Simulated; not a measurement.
# Scatterers in a linear Au chain, part 2 of 5

Aim: how strongly do single defects scatter electrons in this chain?

DFT LDA, plane waves, PAW; relaxation of a chain's period (the session's first sound run).

So far. Step 2 (Relaxation of atoms and period): The cell's length comes to 2.490 Å with no moment.

## 3. The wire at its relaxed period

This step: DFT LDA, plane waves, PAW; channels and complex bands of a perfect chain.

At the relaxed period the Bloch states of the perfect chain are found at each energy: those that move forward count the open channels, and those that decay describe how a disturbance dies away inside the wire itself. An energy step of 0.035 eV is under the 0.039 eV that the program asks for its thermal average at 300 K.

The input, input.yaml:

```yaml
crystal:
  lattice:
    - [7.5, 0.0, 0.0]
    - [0.0, 7.5, 0.0]
    - [0.0, 0.0, 2.489953938]
  atoms:
    - { symbol: Au, position: [0.5, 0.5, 0.0] }
kpoints:
  mp_grid: { grid: [1, 1, 33] }
scf:
  occupations: { method: fermi_dirac, width: 0.05 }
hamiltonian:
  xc: lda
output:
  transmission:
    e_range: [-2, 2]
    de: 0.035
    kmesh: [1, 1]
    reduced_basis: true
    leads: [[0, 0]]
```

The run is started by

```
dft run input.yaml --threads 4 --pin off --max-ram 8192MiB --backend cpu --events-out ev --progress --plain --runs-dir out
```

Numbers of over 12 decimals in the logs are rounded to 6 here.

Output:

```text
[...]
Crystal: 1 atoms, lattice volume = 140.060 Å³
Basis set: ecut = 420 eV, 2729 PW (Γ)
Bands: 14, of which v1, the nominal top of the filled ones, is band 10 counted from 1 (9 counted from 0)
Symmetry: 16 space group operations
[...]
k-points: 17 of 33
[...]
SCF iter   1: F=—  HF=-12862.745966 eV  |F-HF|=—  |Δ(HF+E_count)|=         —  Δρ=2.71e-3  dr2=2.78e-3  ethr=1.77e-3  ⟨swp⟩=5.9  Hψ=1367  notcnv=0
[...]
SCF iter   6: F=-12862.746950 eV  HF=-12862.746950 eV  |F-HF|=4.18e-11  |Δ(HF+E_count)|=   3.18e-9  Δρ=5.54e-7  dr2=3.10e-10  ethr=6.80e-11  ⟨swp⟩=2.9  Hψ=741  notcnv=0
SCF 1 converged in 6 iterations: F = -12862.746950 eV  dr2 = 3.10e-10
[...]
transmission: 4 of 24 steps passed
transmission: 8 of 24 steps passed
[...]
transmission: 24 of 24 steps passed
SCF converged after 6 iterations
Free energy (F): -12862.746950 eV
[...]
Internal energy: -12862.731733 eV  (E = F + TS)
E sigma→0 (E₀):  -12862.739342 eV
Entropy (-TS):   -0.015216 eV (-15.216 meV/atom)
Fermi energy:    -3.643294 eV
[...]
--- Band table (eV; the first three rows and the last of 17) ---
  k-point 0: bands = [... 6 lower, -5.3158, -5.0165, -3.6320, -3.6320, 0.4876, 0.4876, 2.5925, 3.9368]
  k-point 1: bands = [... 6 lower, -5.3099, -5.0027, -3.6848, -3.6848, 0.5390, 0.5390, 2.6138, 3.9579]
  k-point 2: bands = [... 6 lower, -5.2925, -4.9613, -3.8346, -3.8346, 0.6858, 0.6858, 2.6775, 4.0210]
  k-point 16: bands = [... 6 lower, -4.6258, -4.6251, -3.8226, 1.0942, 3.8058, 6.4290, 6.4290, 8.1635]
--- Transmission ---
  basis      : 497 plane waves across, 4 finite elements along
  points     : 1, standing for a mesh of 1 x 1
  filling    : by the input's occupations and mesh, since the crystals that have channels conduct as metals do. If one of these is a semiconductor, that mesh has misplaced its level
  energies   : 115 from -2.000000 to 1.990000 eV about the Fermi level, 0.035000 eV apart; the leads are filled to 0.000000 eV, and channels, transmission and decay are at -0.005000 eV
  crystal 0  : Au1, at the sites [0, 0], period 2.4900 Å: whole cells are its period
    offset         : up to 0.0000 Å between an atom of the period and one for which it stands
    filled         : 12.9 meV over the level at which it is neutral
    channels       : 3.000000e0 a spin
    conductance    : 3.0493e14 S/m² at 300 K; may be off by some 0.1 % by where its bands' edges are placed, 10.1 % from the distance to neutral
```

Elapsed: 6 s, on 4 threads of Intel Xeon Platinum 8375C at 2.90GHz (Ice Lake), shared host; peak memory 0.51 GiB.

Reading the cycles: dr2 is the Hartree energy of the density residual (eV), the measure of convergence; HF is the Harris–Foulkes estimate of the energy, which meets the free energy F at convergence.

Numbers from this step:

* energy at zero smearing: -12862.7393 eV
* channels at the energy nearest the Fermi level, one spin: 3
* conductance of the lead as this run defines it: 2.214 G₀
* band gap: 0 eV

Open channels of the lead, one spin against energy, zero at the Fermi level:

```csv
energy (eV),"open channels of the lead, one spin"
-2.000,3
-1.790,3
-1.615,5
-1.405,5
-1.195,6
-0.985,6
-0.810,4
-0.600,4
-0.390,4
-0.215,4
-0.005,3
0.205,1
0.415,1
0.590,1
0.800,1
1.010,1
1.185,1
1.395,1
1.605,1
1.815,1
```

The slowest values at each energy, most degenerate partners merged, listed up to 1.5 1/Å. The Im kz of the slowest decaying states by energy, zero at the Fermi level:

```csv
energy (eV),decay 1 (Å⁻¹),decay 2 (Å⁻¹),decay 3 (Å⁻¹),decay 4 (Å⁻¹)
-2.000,0.508,0.536,0.539,1.49
-1.790,0.330,0.334,0.416,1.47
-1.615,0.318,1.46,1.46,-
-1.405,0.116,1.44,1.44,-
-1.195,1.42,1.42,-,-
-0.985,1.40,1.40,-,-
-0.810,0.368,0.368,1.39,1.39
-0.600,0.525,0.525,1.37,1.37
-0.390,0.628,0.628,1.35,1.35
-0.215,0.694,0.694,1.33,1.33
-0.005,0.196,0.758,0.758,1.31
0.205,0.142,0.294,0.810,0.810
0.415,0.198,0.365,0.854,0.854
0.590,0.231,0.413,0.886,0.886
0.800,0.261,0.462,0.920,0.920
1.010,0.285,0.503,0.949,0.949
1.185,0.300,0.533,0.971,0.972
1.395,0.313,0.564,0.995,0.995
1.605,0.323,0.591,1.02,1.02
1.815,0.330,0.616,1.04,1.04
```

By hand: the program gives 3.0493 × 10^14 S/m² over the cell's cross-section of 56.25 Å² = 5.625 × 10^-19 m², so one cell conducts 1.715 × 10^-4 S. Divided by G0 = 2e²/h = 7.748 × 10^-5 S this is 2.21 G0, a resistance of 5.83 kΩ.

At the computed energy nearest the Fermi level there are 3 channels a spin, and the thermal average gives 2.21 G₀.

## 4. Relaxing the junction, 14 atoms, defect Li placed at the side, bridge site

This step: DFT LDA, plane waves, PAW; relaxation of a junction in a chain, ends held.

System of this step: linear Au chain, Li placed at the side, bridge site. The cell holds 14 atoms: 13 Au and 1 Li. Its edges and angles: a = 7.500 Å, b = 7.500 Å, c = 32.369 Å, α = 90.0°, β = 90.0°, γ = 90.0°. Regions: held atoms, 7 atoms (7 Au); free atoms, 7 atoms (6 Au and 1 Li). Vacuum lies along a and b. The structure's axis is c.

7 atoms at the defect are free to relax, while 7 stay where the perfect chain has them, so that the ends still repeat as a lead.

The input, input.yaml:

```yaml
crystal:
  lattice:
    - [7.5, 0.0, 0.0]
    - [0.0, 7.5, 0.0]
    - [0.0, 0.0, 32.3694011946]
  atoms:
    - { symbol: Au, position: [0.5, 0.5, 0.0] }
    - { symbol: Au, position: [0.5, 0.5, 0.076923077] }
    - { symbol: Au, position: [0.5, 0.5, 0.153846154] }
    - { symbol: Au, position: [0.5, 0.5, 0.230769231] }
    - { symbol: Au, position: [0.5, 0.5, 0.307692308] }
    - { symbol: Au, position: [0.5, 0.5, 0.384615385] }
    - { symbol: Au, position: [0.5, 0.5, 0.461538462] }
    - { symbol: Au, position: [0.5, 0.5, 0.538461538] }
    - { symbol: Au, position: [0.5, 0.5, 0.615384615] }
    - { symbol: Au, position: [0.5, 0.5, 0.692307692] }
    - { symbol: Au, position: [0.5, 0.5, 0.769230769] }
    - { symbol: Au, position: [0.5, 0.5, 0.846153846] }
    - { symbol: Au, position: [0.5, 0.5, 0.923076923] }
    - { symbol: Li, position: [0.5, 0.796886888, 0.5006124] }
kpoints:
  mp_grid: { grid: [1, 1, 2] }
scf:
  occupations: { method: fermi_dirac, width: 0.05 }
hamiltonian:
  xc: lda
relax:
  constraints: [{ sites: [0, 1, 2, 3, 10, 11, 12] }]
  f_tol: 0.03
  max_steps: 40
```

Output:

```text
[...]
Crystal: 14 atoms, lattice volume = 1820.779 Å³
Basis set: ecut = 420 eV, 35573 PW (Γ)
Bands: 150, of which v1, the nominal top of the filled ones, is band 125 counted from 1 (124 counted from 0)
Symmetry: 2 space group operations
[...]
k-points: 2
[...]
SCF iter   1: F=—  HF=-167419.708196 eV  |F-HF|=—  |Δ(HF+E_count)|=         —  Δρ=4.09e-3  dr2=3.62e0  ethr=1.77e-3  ⟨swp⟩=7.5  Hψ=1293  notcnv=0  defer=12
[...]
SCF iter  10: F=-167419.593840 eV  HF=-167419.593852 eV  |F-HF|=1.22e-5  |Δ(HF+E_count)|=   2.78e-7  Δρ=1.67e-5  dr2=1.43e-5  ethr=9.00e-9  ⟨swp⟩=4.0  Hψ=914  notcnv=0
SCF 1 converged in 10 iterations: F = -167419.593840 eV  dr2 = 1.43e-5
[...]
relax step   1: F+E_penalty+E_count = -167419.59383958 eV  Δ(F+E_penalty+E_count) = +0.000e0 eV  max|allowed force component| = 3.814e-1 eV/Å  Δτ_max = 0.0000 Å  (10 SCF iters, dr2 threshold 2.25e-5 eV, accepted)
[...]
SCF iter   9: F=-167419.632756 eV  HF=-167419.632757 eV  |F-HF|=1.14e-6  |Δ(HF+E_count)|=   4.09e-7  Δρ=5.21e-6  dr2=1.44e-6  ethr=3.64e-9  ⟨swp⟩=3.5  Hψ=822  notcnv=0
SCF 2 converged in 9 iterations: F = -167419.632756 eV  dr2 = 1.44e-6
relax step   2: F+E_penalty+E_count = -167419.63275594 eV  Δ(F+E_penalty+E_count) = -3.892e-2 eV  max|allowed force component| = 1.479e-1 eV/Å  Δτ_max = 0.1857 Å  (9 SCF iters, dr2 threshold 9.09e-6 eV, accepted)
SCF iter   1: F=—  HF=-167419.834001 eV  |F-HF|=—  |Δ(HF+E_count)|=         —  Δρ=4.18e-3  dr2=2.82e-1  ethr=9.41e-4  ⟨swp⟩=5.0  Hψ=718  notcnv=0  defer=37
[...]
SCF iter  12: F=-167419.764732 eV  HF=-167419.764732 eV  |F-HF|=6.02e-7  |Δ(HF+E_count)|=   8.19e-8  Δρ=4.12e-6  dr2=6.98e-7  ethr=5.47e-10  ⟨swp⟩=4.0  Hψ=791  notcnv=0
SCF 3 converged in 12 iterations: F = -167419.764732 eV  dr2 = 6.98e-7
relax step   3: F+E_penalty+E_count = -167419.76473179 eV  Δ(F+E_penalty+E_count) = -1.320e-1 eV  max|allowed force component| = 3.542e-1 eV/Å  Δτ_max = 0.1949 Å  (12 SCF iters, dr2 threshold 1.37e-6 eV, accepted)
[... from here on, the SCF cycles and remarks between the steps are left out ...]
relax step   4: F+E_penalty+E_count = -167420.03868110 eV  Δ(F+E_penalty+E_count) = -2.739e-1 eV  max|allowed force component| = 3.792e-1 eV/Å  Δτ_max = 0.2000 Å  (10 SCF iters, dr2 threshold 1.88e-5 eV, accepted)
relax step   5: F+E_penalty+E_count = -167420.20686667 eV  Δ(F+E_penalty+E_count) = -1.682e-1 eV  max|allowed force component| = 2.212e-1 eV/Å  Δτ_max = 0.1947 Å  (8 SCF iters, dr2 threshold 1.00e-4 eV, accepted)
relax step   6: F+E_penalty+E_count = -167420.27662928 eV  Δ(F+E_penalty+E_count) = -6.976e-2 eV  max|allowed force component| = 7.592e-2 eV/Å  Δτ_max = 0.2000 Å  (9 SCF iters, dr2 threshold 1.67e-5 eV, accepted)
relax step   7: F+E_penalty+E_count = -167420.31007792 eV  Δ(F+E_penalty+E_count) = -3.345e-2 eV  max|allowed force component| = 4.709e-2 eV/Å  Δτ_max = 0.2000 Å  (15 SCF iters, accepted)
relax step   8: F+E_penalty+E_count = -167420.31976277 eV  Δ(F+E_penalty+E_count) = -9.685e-3 eV  max|allowed force component| = 7.225e-2 eV/Å  Δτ_max = 0.1777 Å  (15 SCF iters, accepted)
relax step   9: F+E_penalty+E_count = -167420.32536283 eV  Δ(F+E_penalty+E_count) = -5.600e-3 eV  max|allowed force component| = 8.264e-2 eV/Å  Δτ_max = 0.1620 Å  (10 SCF iters, dr2 threshold 2.01e-6 eV, accepted)
relax step  10: F+E_penalty+E_count = -167420.32642844 eV  Δ(F+E_penalty+E_count) = -1.066e-3 eV  max|allowed force component| = 4.387e-2 eV/Å  Δτ_max = 0.0509 Å  (5 SCF iters, dr2 threshold 6.83e-6 eV, accepted)
SCF iter   1: F=—  HF=-167420.328552 eV  |F-HF|=—  |Δ(HF+E_count)|=         —  Δρ=2.46e-4  dr2=8.70e-4  ethr=2.47e-6  ⟨swp⟩=4.5  Hψ=643  notcnv=0  defer=36
[...]
SCF iter   9: F=-167420.326663 eV  HF=-167420.326663 eV  |F-HF|=4.07e-8  |Δ(HF+E_count)|=   1.05e-9  Δρ=8.90e-7  dr2=4.54e-8  ethr=4.00e-11  ⟨swp⟩=4.0  Hψ=914  notcnv=0
SCF 11 converged in 9 iterations: F = -167420.326663 eV  dr2 = 4.54e-8
relax step  11: F+E_penalty+E_count = -167420.32666258 eV  Δ(F+E_penalty+E_count) = -2.341e-4 eV  max|allowed force component| = 8.605e-3 eV/Å  Δτ_max = 0.0129 Å  (9 SCF iters, accepted)
SCF converged after 9 iterations
Free energy (F): -167420.326663 eV
[...]
Internal energy: -167420.194538 eV  (E = F + TS)
E sigma→0 (E₀):  -167420.260600 eV
Entropy (-TS):   -0.132125 eV (-9.437 meV/atom)
Fermi energy:    -3.269767 eV
[...]
--- Forces (eV/Å), atoms counted from 1 ---
  atom   1  Au     0.00000000     0.11320106    -0.00004506
  atom   2  Au     0.00000000    -0.03509338    -0.04420582
  atom   3  Au     0.00000000    -0.20414972     0.05711036
  atom   4  Au     0.00000000     0.18180612     0.73819027
  atom   5  Au     0.00000000     0.00277864    -0.00393844
  atom   6  Au     0.00000000    -0.00208320    -0.00063927
  atom   7  Au     0.00000000     0.00023183    -0.00346760
  atom   8  Au     0.00000000    -0.00475602    -0.00029508
  atom   9  Au     0.00000000     0.00860507     0.00007622
  atom  10  Au     0.00000000    -0.00665384     0.00527730
  atom  11  Au     0.00000000     0.18439977    -0.73574783
  atom  12  Au     0.00000000    -0.20343823    -0.05647452
  atom  13  Au     0.00000000    -0.03532692     0.04368090
  atom  14  Li     0.00000000     0.00053580     0.00047818
  max |Σ_I F_I| component: 5.70e-5 eV/Å
--- Relaxed structure (11 steps of the walk, 11 accepted, 0 SCFs on fresh bases) ---
  F+E_penalty+E_count = -167420.32666258 eV   max|allowed force component| = 8.605e-3 eV/Å
  atoms:
    - { symbol: Au, position: [0.5, 0.5, 0.0] }
    - { symbol: Au, position: [0.5, 0.5, 0.076923077] }
    - { symbol: Au, position: [0.5, 0.5, 0.153846154] }
    - { symbol: Au, position: [0.5, 0.5, 0.230769] }
    - { symbol: Au, position: [0.5, 0.387556, 0.305460] }
    - { symbol: Au, position: [0.5, 0.483026, 0.381312] }
    - { symbol: Au, position: [0.5, 0.407937, 0.459114] }
    - { symbol: Au, position: [0.5, 0.408036, 0.540772] }
    - { symbol: Au, position: [0.5, 0.482343, 0.618607] }
    - { symbol: Au, position: [0.5, 0.387940, 0.694519] }
    - { symbol: Au, position: [0.5, 0.5, 0.769230769] }
    - { symbol: Au, position: [0.5, 0.5, 0.846154] }
    - { symbol: Au, position: [0.5, 0.5, 0.923077] }
    - { symbol: Li, position: [0.5, 0.680853, 0.499926] }
```

Wall time 61 s (4 threads); peak memory 2.5 GiB; 3.9 min of CPU time.

Step by step:

```csv
step,energy less that of the first step (eV),largest force component (eV/Å)
1,0.0000,0.3814
2,-0.0389,0.1479
3,-0.1709,0.3542
4,-0.4448,0.3792
5,-0.6130,0.2212
6,-0.6828,0.0759
7,-0.7162,0.0471
8,-0.7259,0.0722
9,-0.7315,0.0826
10,-0.7326,0.0439
11,-0.7328,0.0086
```

The run keeps the 2 symmetry operations that it works with, so distortions that break them were not tested.

The atoms that moved most (Å):

```csv
atom,dx,dy,dz,length
Li14,0.000,-0.870,-0.022,0.871
Au5,0.000,-0.843,-0.072,0.846
Au10,0.000,-0.840,0.072,0.843
Au7,0.000,-0.690,-0.078,0.695
Au8,0.000,-0.690,0.075,0.694
Au9,0.000,-0.132,0.104,0.169
Au6,0.000,-0.127,-0.107,0.166
```

This step gave:

- energy at zero smearing: -167420.2606 eV

The largest force component on a free atom ends at 0.009 eV/Å, under the limit of 0.03. Li ends nearest to Au at 2.44 Å and Au at 2.44 Å. 4 atoms of the wire itself, hydrogen apart, moved by over 0.45 Å, up to 0.85 Å.

(Continued in part 3 of 5.)

[Logs are printed without paths, hosts, clocks, repeated set-up lines and the standing remarks that a program may print on its own settings, such as how far it seeks lower states.]

[Hosts, paths, dates, database ids (printed as entryN), source tags and the programs' standing remarks are cut or masked in the printed files.]
